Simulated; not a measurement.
**Simulated STM of Pd(100)-c(2x2)-P, top site**

Aim: Tersoff-Hamann images and vacuum spectra of Pd(100)-c(2x2)-P, top site.

Calculated with an electronic-structure code; plane-wave DFT, PBE, built-in PAW, in the first sound run; inputs show where later runs differ.

## Step 1: Set-up

The cell holds 9 atoms: 8 Pd and 1 P. Cell: a = 3.890 Å, b = 3.890 Å, c = 25.344 Å, α = 90.0°, β = 90.0°, γ = 90.0°. Vacuum lies along c.

## Step 2: Relaxation

The structure is relaxed first, because levels and dipoles at a surface follow the positions of the outer atoms.

File input.yaml:

```yaml
crystal:
  lattice:
    - [3.89, 0.0, 0.0]
    - [0.0, 3.89, 0.0]
    - [0.0, 0.0, 25.3437176007]
  atoms:
    - { symbol: Pd, position: [0.0, 0.5, 0.3353888381] }
    - { symbol: Pd, position: [0.5, 0.0, 0.3353888381] }
    - { symbol: Pd, position: [0.0, 0.0, 0.4121336958] }
    - { symbol: Pd, position: [0.5, 0.5, 0.4121336958] }
    - { symbol: Pd, position: [0.0, 0.5, 0.4888785535] }
    - { symbol: Pd, position: [0.5, 0.0, 0.4888785535] }
    - { symbol: Pd, position: [0.0, 0.0, 0.5656234111] }
    - { symbol: Pd, position: [0.5, 0.5, 0.5656234111] }
    - { symbol: P, position: [0.0, 0.0, 0.6646111619] }
kpoints:
  mp_grid: { grid: [7, 7, 1] }
hamiltonian:
  xc: pbe
scf:
  occupations: { method: fermi_dirac, width: 0.1 }
  convergence: { dr2_threshold: 1.0e-08 }
efield:
  axis: 3
  dipole_correction: true
  ramp_position: 0.97
  ramp_width: 0.06
relax:
  f_tol: 0.015
  max_steps: 90
  constraints: [{ sites: [0, 1, 2, 3] }]
output:
  write_potential: true
  write_density: true
  volumetric_format: npy
```

Command:

```
dft run input.yaml --threads 4 --pin off --max-ram 6144MiB --backend cpu --events-out ev --progress --plain --runs-dir out
```

Numbers of over 12 decimals in the logs are rounded to 6 here.

What it wrote:

```text
Engine: dft, aarch64-unknown-linux-gnu
Pseudopotentials: kind: paw
Pseudopotential: Pd, paw, valence charge 18, recommended cutoff 420 eV (normal), Pd.paw
Pseudopotential: P, paw, valence charge 5, recommended cutoff 420 eV (normal), P.paw
Functional definition: PBE
  parameter kappa = 0.804
  parameter beta = 0.066725
  exchange = pbe_x(kappa = kappa, mu = beta*pi^2/3)
  correlation = pbe_c(beta = beta)
Crystal: 9 atoms, lattice volume = 383.504 Å³
Basis set: ecut = 420 eV, 7573 PW (Γ), exchange–correlation on 54×54×360 points (8 copies of the dense FFT grid, shifted against one another)
Bands: 90, of which v1, the nominal top of the filled ones, is band 75 counted from 1 (74 counted from 0)
Symmetry: 8 space group operations
Space group: P4mm (ITA 99), of the structure as read, at distance tolerance 7.3e-5 Å
k-points: 10 of 49
Non-local potential: Pd, projectors of the file, l = 0: 2, l = 1: 2, l = 2: 2, l = 3: 1
Non-local potential: P, projectors of the file, l = 0: 2, l = 1: 2, l = 2: 2
PAW form: soft (Blöchl's): semilocal exchange-correlation on the pseudo side does not see the compensation charge
PAW one-centre angular grid: Pd, 590 points (default); XC on 64 Gauss nodes
PAW one-centre angular grid: P, 110 points (default); XC on 64 Gauss nodes
Initial density: superposition of atomic densities (neutral atoms: chi_scale 0, normalization atom), corrected by the library's trained network
Initial wavefunctions: pseudopotential atomic-orbital guess
Functional: x = pbe(κ = 0.804, μ = 0.219515), c = pbe(β = 0.066725)
SCF iter   1: F=—  HF=-56534.489361 eV  |F-HF|=—  |Δ(HF+E_count)|=         —  Δρ=4.95e-3  dr2=3.66e-1  ethr=1.77e-3  p=-0.030 e·Å  D=-1.43e-2 V/Å  ΔV_dip=0.36 eV  dr2_dipole=1.39e-1  V_vac-E_F(+/−)=5.21/4.85 eV  ⟨swp⟩=7.9  Hψ=4160  notcnv=0  defer=20
efield: sawtooth ramp at fractional position 0.9700 (set: `efield.ramp_position`, or a place that a band, a saddle search or an elastic batch's reference lends), width 0.0600; the density the first Hamiltonian is built on has a dipole p = -0.030 e·Å; the dipole correction subtracts the counter field D = -1.43e-2 V/Å, which shifts the + side's vacuum level by +0.36 eV against the − side's; the planar-averaged density in the ramp window peaks in size at 1.4e-5 e/Å³
preconditioner: auto → LDOS  [metal: Δε(μ)=0.016 eV  Ē_g=6.522 eV  σ=0.100 eV  W_gap=0.04  n_scr=82 (ndim 8)  ℏωp=17.5 eV  f_vac=0.563  D(μ)=17.13/eV (n_scr^D=150)  β→1.0]
SCF iter   2: F=—  HF=-56534.491352 eV  |F-HF|=—  |Δ(HF+E_count)|=   1.99e-3  Δρ=4.13e-3  dr2=1.19e-1  ethr=2.46e-4  p=-0.018 e·Å  D=-8.73e-3 V/Å  ΔV_dip=0.22 eV  dr2_dipole=1.44e-2  V_vac-E_F(+/−)=5.31/5.09 eV  ⟨swp⟩=2.2  Hψ=1517  notcnv=0  defer=32
SCF iter   3: F=—  HF=-56534.477093 eV  |F-HF|=—  |Δ(HF+E_count)|=   1.43e-2  Δρ=1.55e-3  dr2=3.51e-2  ethr=7.96e-5  p=-0.023 e·Å  D=-1.08e-2 V/Å  ΔV_dip=0.27 eV  dr2_dipole=4.95e-3  V_vac-E_F(+/−)=5.30/5.03 eV  ⟨swp⟩=2.1  Hψ=1396  notcnv=0  defer=32
SCF iter   4: F=—  HF=-56534.475154 eV  |F-HF|=—  |Δ(HF+E_count)|=   1.94e-3  Δρ=9.61e-4  dr2=7.84e-3  ethr=2.36e-5  p=-0.020 e·Å  D=-9.49e-3 V/Å  ΔV_dip=0.24 eV  dr2_dipole=6.01e-6  V_vac-E_F(+/−)=5.30/5.06 eV  ⟨swp⟩=2.0  Hψ=1047  notcnv=0  defer=32
SCF iter   5: F=—  HF=-56534.475012 eV  |F-HF|=—  |Δ(HF+E_count)|=   1.43e-4  Δρ=5.02e-4  dr2=3.32e-3  ethr=5.26e-6  p=-0.019 e·Å  D=-8.94e-3 V/Å  ΔV_dip=0.23 eV  dr2_dipole=1.25e-4  V_vac-E_F(+/−)=5.30/5.07 eV  ⟨swp⟩=1.9  Hψ=1156  notcnv=0  defer=32
SCF iter   6: F=—  HF=-56534.475023 eV  |F-HF|=—  |Δ(HF+E_count)|=   1.17e-5  Δρ=2.18e-4  dr2=4.22e-4  ethr=2.23e-6  p=-0.019 e·Å  D=-8.73e-3 V/Å  ΔV_dip=0.22 eV  dr2_dipole=1.37e-6  V_vac-E_F(+/−)=5.30/5.07 eV  ⟨swp⟩=1.9  Hψ=1080  notcnv=0  defer=32
SCF iter   7: F=—  HF=-56534.475019 eV  |F-HF|=—  |Δ(HF+E_count)|=   4.45e-6  Δρ=7.11e-5  dr2=5.56e-5  ethr=2.83e-7  p=-0.018 e·Å  D=-8.59e-3 V/Å  ΔV_dip=0.22 eV  dr2_dipole=4.93e-6  V_vac-E_F(+/−)=5.30/5.08 eV  ⟨swp⟩=1.9  Hψ=1078  notcnv=0  defer=32
SCF iter   8: F=—  HF=-56534.475037 eV  |F-HF|=—  |Δ(HF+E_count)|=   1.84e-5  Δρ=3.23e-5  dr2=1.21e-5  ethr=3.73e-8  p=-0.018 e·Å  D=-8.65e-3 V/Å  ΔV_dip=0.22 eV  dr2_dipole=1.26e-7  V_vac-E_F(+/−)=5.30/5.08 eV  ⟨swp⟩=1.9  Hψ=1010  notcnv=0  defer=32
SCF iter   9: F=—  HF=-56534.474433 eV  |F-HF|=—  |Δ(HF+E_count)|=   6.04e-4  Δρ=1.56e-5  dr2=2.90e-6  ethr=8.13e-9  p=-0.018 e·Å  D=-8.71e-3 V/Å  ΔV_dip=0.22 eV  dr2_dipole=3.32e-8  V_vac-E_F(+/−)=5.30/5.08 eV  ⟨swp⟩=1.8  Hψ=1062  notcnv=0  defer=32
SCF iter  10: F=—  HF=-56534.474433 eV  |F-HF|=—  |Δ(HF+E_count)|=   4.69e-7  Δρ=5.54e-6  dr2=2.13e-7  ethr=1.95e-9  p=-0.018 e·Å  D=-8.72e-3 V/Å  ΔV_dip=0.22 eV  dr2_dipole=3.33e-9  V_vac-E_F(+/−)=5.30/5.08 eV  ⟨swp⟩=1.7  Hψ=1026  notcnv=0  defer=32
SCF iter  11: F=—  HF=-56534.474434 eV  |F-HF|=—  |Δ(HF+E_count)|=   8.61e-8  Δρ=1.39e-6  dr2=1.77e-8  ethr=1.43e-10  p=-0.018 e·Å  D=-8.72e-3 V/Å  ΔV_dip=0.22 eV  dr2_dipole=1.33e-11  V_vac-E_F(+/−)=5.30/5.08 eV  ⟨swp⟩=2.0  Hψ=1255  notcnv=0  defer=32
SCF iter  12: F=-56534.474434 eV  HF=-56534.474434 eV  |F-HF|=5.20e-9  |Δ(HF+E_count)|=   1.35e-8  Δρ=5.40e-7  dr2=2.19e-9  ethr=6.71e-12  p=-0.018 e·Å  D=-8.72e-3 V/Å  ΔV_dip=0.22 eV  dr2_dipole=2.62e-11  V_vac-E_F(+/−)=5.30/5.08 eV  ⟨swp⟩=8.8  Hψ=5478  notcnv=0
SCF 1 converged in 12 iterations: F = -56534.474434 eV  dr2 = 2.19e-9
  greatest PAW one-centre occupation: 0.999 electrons in one spin orbital (limit 2), on the Pd atom at site 0 (counted from 0), in its partial waves of l = 0
relax step   1: F+E_penalty+E_count = -56534.47443353 eV  Δ(F+E_penalty+E_count) = +0.000e0 eV  max|allowed force component| = 2.727e0 eV/Å  Δτ_max = 0.0000 Å  (12 SCF iters, accepted)
Initial density: handed on by an earlier stage of this run
Initial wavefunctions: those handed on with the density
iter 1 solved again at ethr=1.17e-3 eV; its pass at ethr=3.10e-3 eV (dr2=1.74e0 eV) is discarded
SCF iter   1: F=—  HF=-56535.337502 eV  |F-HF|=—  |Δ(HF+E_count)|=         —  Δρ=1.07e-2  dr2=1.59e0  ethr=1.17e-3  p=-0.018 e·Å  D=-8.72e-3 V/Å  ΔV_dip=0.22 eV  dr2_dipole=5.15e-1  V_vac-E_F(+/−)=5.29/5.07 eV  ⟨swp⟩=1.0  Hψ=3684  notcnv=0  defer=18
[...]
relax step   5: F+E_penalty+E_count = -56535.70244071 eV  Δ(F+E_penalty+E_count) = -1.158e-1 eV  max|allowed force component| = 3.991e-1 eV/Å  Δτ_max = 0.1955 Å  (12 SCF iters, accepted)
[...]
relax step   6: F+E_penalty+E_count = -56535.76587544 eV  Δ(F+E_penalty+E_count) = -6.343e-2 eV  max|allowed force component| = 2.475e-1 eV/Å  Δτ_max = 0.1929 Å  (10 SCF iters, accepted)
[...]
relax step   7: F+E_penalty+E_count = -56535.80671539 eV  Δ(F+E_penalty+E_count) = -4.084e-2 eV  max|allowed force component| = 1.424e-1 eV/Å  Δτ_max = 0.1953 Å  (11 SCF iters, accepted)
[...]
relax step   8: F+E_penalty+E_count = -56535.81770332 eV  Δ(F+E_penalty+E_count) = -1.099e-2 eV  max|allowed force component| = 8.795e-2 eV/Å  Δτ_max = 0.1950 Å  (11 SCF iters, accepted)
SCF iter   1: F=—  HF=-56535.821100 eV  |F-HF|=—  |Δ(HF+E_count)|=         —  Δρ=1.26e-3  dr2=6.82e-3  ethr=4.77e-5  p=-0.009 e·Å  D=-4.13e-3 V/Å  ΔV_dip=0.10 eV  dr2_dipole=2.84e-4  V_vac-E_F(+/−)=5.19/5.09 eV  ⟨swp⟩=3.0  Hψ=1740  notcnv=0  defer=34
efield: sawtooth ramp at fractional position 0.9700 (set: `efield.ramp_position`, or a place that a band, a saddle search or an elastic batch's reference lends), width 0.0600; the density the first Hamiltonian is built on has a dipole p = -0.009 e·Å; the dipole correction subtracts the counter field D = -4.13e-3 V/Å, which shifts the + side's vacuum level by +0.10 eV against the − side's; the planar-averaged density in the ramp window peaks in size at 5.1e-6 e/Å³
preconditioner: auto → LDOS  [metal: Δε(μ)=0.045 eV  Ē_g=6.696 eV  σ=0.100 eV  W_gap=0.11  n_scr=82 (ndim 8)  ℏωp=17.5 eV  f_vac=0.570  D(μ)=14.46/eV (n_scr^D=132)  β→1.0]
SCF iter   2: F=—  HF=-56535.820709 eV  |F-HF|=—  |Δ(HF+E_count)|=   3.91e-4  Δρ=8.57e-4  dr2=5.12e-3  ethr=4.58e-6  p=-0.010 e·Å  D=-4.55e-3 V/Å  ΔV_dip=0.12 eV  dr2_dipole=4.38e-4  V_vac-E_F(+/−)=5.21/5.09 eV  ⟨swp⟩=2.9  Hψ=1674  notcnv=0  defer=32
SCF iter   3: F=—  HF=-56535.819514 eV  |F-HF|=—  |Δ(HF+E_count)|=   1.19e-3  Δρ=1.73e-4  dr2=2.41e-4  ethr=3.44e-6  p=-0.009 e·Å  D=-4.17e-3 V/Å  ΔV_dip=0.11 eV  dr2_dipole=5.27e-6  V_vac-E_F(+/−)=5.20/5.09 eV  ⟨swp⟩=2.0  Hψ=1360  notcnv=0  defer=32
SCF iter   4: F=—  HF=-56535.819482 eV  |F-HF|=—  |Δ(HF+E_count)|=   3.21e-5  Δρ=1.03e-4  dr2=5.81e-5  ethr=1.62e-7  p=-0.009 e·Å  D=-4.13e-3 V/Å  ΔV_dip=0.10 eV  dr2_dipole=9.62e-7  V_vac-E_F(+/−)=5.20/5.09 eV  ⟨swp⟩=2.8  Hψ=1692  notcnv=0  defer=32
SCF iter   5: F=—  HF=-56535.819475 eV  |F-HF|=—  |Δ(HF+E_count)|=   6.97e-6  Δρ=3.57e-5  dr2=2.37e-5  ethr=3.90e-8  p=-0.009 e·Å  D=-4.11e-3 V/Å  ΔV_dip=0.10 eV  dr2_dipole=1.65e-6  V_vac-E_F(+/−)=5.20/5.09 eV  ⟨swp⟩=2.2  Hψ=1271  notcnv=0  defer=32
SCF iter   6: F=—  HF=-56535.819478 eV  |F-HF|=—  |Δ(HF+E_count)|=   2.97e-6  Δρ=1.70e-5  dr2=4.19e-6  ethr=1.59e-8  p=-0.009 e·Å  D=-4.09e-3 V/Å  ΔV_dip=0.10 eV  dr2_dipole=1.60e-7  V_vac-E_F(+/−)=5.20/5.09 eV  ⟨swp⟩=1.1  Hψ=895  notcnv=0  defer=32
SCF iter   7: F=—  HF=-56535.818857 eV  |F-HF|=—  |Δ(HF+E_count)|=   6.21e-4  Δρ=5.03e-6  dr2=3.31e-7  ethr=2.81e-9  p=-0.009 e·Å  D=-4.09e-3 V/Å  ΔV_dip=0.10 eV  dr2_dipole=2.64e-9  V_vac-E_F(+/−)=5.20/5.09 eV  ⟨swp⟩=2.0  Hψ=1024  notcnv=0  defer=32
SCF iter   8: F=—  HF=-56535.818857 eV  |F-HF|=—  |Δ(HF+E_count)|=   5.72e-8  Δρ=1.68e-6  dr2=3.37e-8  ethr=2.22e-10  p=-0.009 e·Å  D=-4.09e-3 V/Å  ΔV_dip=0.10 eV  dr2_dipole=2.24e-9  V_vac-E_F(+/−)=5.20/5.09 eV  ⟨swp⟩=2.0  Hψ=1322  notcnv=0  defer=32
SCF iter   9: F=-56535.818857 eV  HF=-56535.818857 eV  |F-HF|=2.12e-8  |Δ(HF+E_count)|=   3.98e-8  Δρ=9.47e-7  dr2=8.45e-9  ethr=6.71e-12  p=-0.009 e·Å  D=-4.09e-3 V/Å  ΔV_dip=0.10 eV  dr2_dipole=1.32e-9  V_vac-E_F(+/−)=5.20/5.09 eV  ⟨swp⟩=9.0  Hψ=5765  notcnv=0
SCF 9 converged in 9 iterations: F = -56535.818857 eV  dr2 = 8.45e-9
relax step   9: F+E_penalty+E_count = -56535.81885675 eV  Δ(F+E_penalty+E_count) = -1.153e-3 eV  max|allowed force component| = 1.101e-2 eV/Å  Δτ_max = 0.0293 Å  (9 SCF iters, accepted)
NSCF: frozen V_eff on 10 k-points
the band table was solved once a step of the walk had ended and its energy, with any forces and stress, was formed, with the checks that follow a solve (4752 applications of the Hamiltonian). They found nothing against the state; the energy, forces and stress were not computed again (output.eigenvalues in the input reference)
WARN: The input density's exchange-correlation potential varies sharply where the density is thin. Do not read a vacuum level from v_tot or v_xc, or from such a field of the output density. On a cell that repeats whose density bears no net charge and no dipole along the vacuum's axis use v_es (v_loc + v_h of the components); under efield.dipole_correction with no amplitude use v_es + v_field, which holds any external [...]
SCF converged after 9 iterations
Free energy (F): -56535.818857 eV
Harris-Foulkes:  -56535.818857 eV  (|F-HF|=2.12e-8)
Internal energy: -56535.362050 eV  (E = F + TS)
E sigma→0 (E₀):  -56535.590453 eV
Entropy (-TS):   -0.456807 eV (-50.756 meV/atom)
Fermi energy:    3.146336 eV
Dipole field:    D = -0.004054 V/Å  (p = -0.008593 e·Å, saw-weighted, corrected)
Work function:   Φ+ = 5.1950 eV   Φ− = 5.0922 eV
Levels:          The Fermi level and band energies are counted from a zero that moves with the ramp; work functions are not
--- Per-component energies (eV) ---
  E_band       = -3471.347932
  E_kinetic    = 4170.240649
  E_local      = -255801.087309  (includes V_loc(G=0)·N_el)
  E_nonlocal   = 1774.437208
  E_hartree    = 125387.167462
  E_xc         = -1402.183682
  E_vxc        = -1741.676222  (∫ρ·V_xc dr)
  E_paw        = -30573.737545  (= ΣΔE_a)
  E_vpaw       = -2647.041595  (= ΣTr[D̂ρ^β])
  E_aug_tail   = 0.001767  (compensation charges beyond the density's cutoff)
  E_efield     = 0.000017  (sawtooth field / dipole correction)
  E_vefield    = -0.561742  (∫n·V_field dr)
  E_ewald      = 99909.799383
  E_smearing   = -0.456807  (= −TS)
  E_closure    = -0.000000  (closes the sum)
  Σ components = -56535.818857   (vs F -56535.818857, Δ=0.00e0)
--- Forces (eV/Å), atoms counted from 1 ---
  atom   1  Pd     0.00000000     0.00000000    -0.19496199
  atom   2  Pd     0.00000000     0.00000000    -0.19496199
  atom   3  Pd     0.00000000     0.00000000     0.20615472
  atom   4  Pd     0.00000000     0.00000000     0.18822342
  atom   5  Pd     0.00000000     0.00000000     0.00056405
  atom   6  Pd    -0.00000000     0.00000000     0.00056405
  atom   7  Pd    -0.00000000     0.00000000     0.00805845
  atom   8  Pd     0.00000000     0.00000000    -0.00259528
  atom   9  P     -0.00000000     0.00000000    -0.01101121
  max |Σ_I F_I| component: 3.42e-5 eV/Å
--- Band table (eV; the first three rows and the last of 10) ---
  k-point 0: bands = [... 71 lower, 3.0930, 3.1092, 3.5118, 3.5468, 3.7801, 4.0755, 4.0755, 4.0952, ... 11 higher]
  k-point 1: bands = [... 71 lower, 3.0709, 3.0847, 3.0850, 3.2782, 3.4844, 3.5259, 4.3141, 4.3833, ... 11 higher]
  k-point 2: bands = [... 71 lower, 2.6740, 2.7229, 2.8247, 3.0627, 3.0903, 3.3961, 4.7111, 4.7116, ... 11 higher]
  k-point 9: bands = [... 71 lower, 2.8941, 2.9735, 2.9935, 3.3699, 3.9320, 4.1936, 4.4252, 5.1139, ... 11 higher]
--- Relaxed structure (9 steps of the walk, 9 accepted, 0 SCFs on fresh bases) ---
  F+E_penalty+E_count = -56535.81885675 eV   max|allowed force component| = 1.101e-2 eV/Å
  atoms:
    - { symbol: Pd, position: [0.0, 0.5, 0.3353888381] }
    - { symbol: Pd, position: [0.5, 0.0, 0.3353888381] }
    - { symbol: Pd, position: [0.0, 0.0, 0.4121336958] }
    - { symbol: Pd, position: [0.5, 0.5, 0.4121336958] }
    - { symbol: Pd, position: [0, 0.5, 0.491636] }
    - { symbol: Pd, position: [0.5, 0.0, 0.491636] }
    - { symbol: Pd, position: [0, 0.0, 0.564295] }
    - { symbol: Pd, position: [0.5, 0.5, 0.612492] }
    - { symbol: P, position: [0, 0.0, 0.648157] }
```

It took 90 s on 4 threads of Arm Neoverse V1, shared host; peak memory 1.1 GiB; 5.9 min of CPU time.

Step by step:

| step | energy less that of the first step (eV) | largest force component (eV/Å) |
| --- | --- | --- |
| 1 | 0.0000 | 2.7275 |
| 2 | -0.7912 | 1.6543 |
| 3 | -0.9007 | 2.4361 |
| 4 | -1.1122 | 0.4860 |
| 5 | -1.2280 | 0.3991 |
| 6 | -1.2914 | 0.2475 |
| 7 | -1.3323 | 0.1424 |
| 8 | -1.3433 | 0.0880 |
| 9 | -1.3444 | 0.0110 |

The run keeps the 8 symmetry operations that it works with, so distortions that break them were not tested.

The atoms that moved most (Å):

| atom | dx | dy | dz | length |
| --- | --- | --- | --- | --- |
| Pd8 | 0.000 | 0.000 | 1.188 | 1.188 |
| P9 | 0.000 | 0.000 | -0.417 | 0.417 |
| Pd6 | 0.000 | 0.000 | 0.070 | 0.070 |
| Pd5 | 0.000 | 0.000 | 0.070 | 0.070 |
| Pd7 | 0.000 | 0.000 | -0.034 | 0.034 |

Numbers from this step:

```yaml
energy_at_zero_smearing: -56535.5905 eV
work_function_upper_face: 5.195 eV
work_function_lower_face: 5.092 eV
dipole_along_the_normal: -0.008593 e·Å
step_between_the_vacuum_levels: 0.1028 eV
```

The relaxation took 9 steps and lowered the energy by 1.3 eV; the largest force on the free atoms ends at 0.011 eV/Å.

The work function of the upper face is 5.19 eV.

(Continued in part 2 of 3.)

[Logs are printed without paths, hosts, clocks, repeated set-up lines and the standing remarks that a program may print on its own settings, such as how far it seeks lower states.]

[Hosts, paths, dates, database ids (printed as entryN), source tags and the programs' standing remarks are cut or masked in the printed files.]
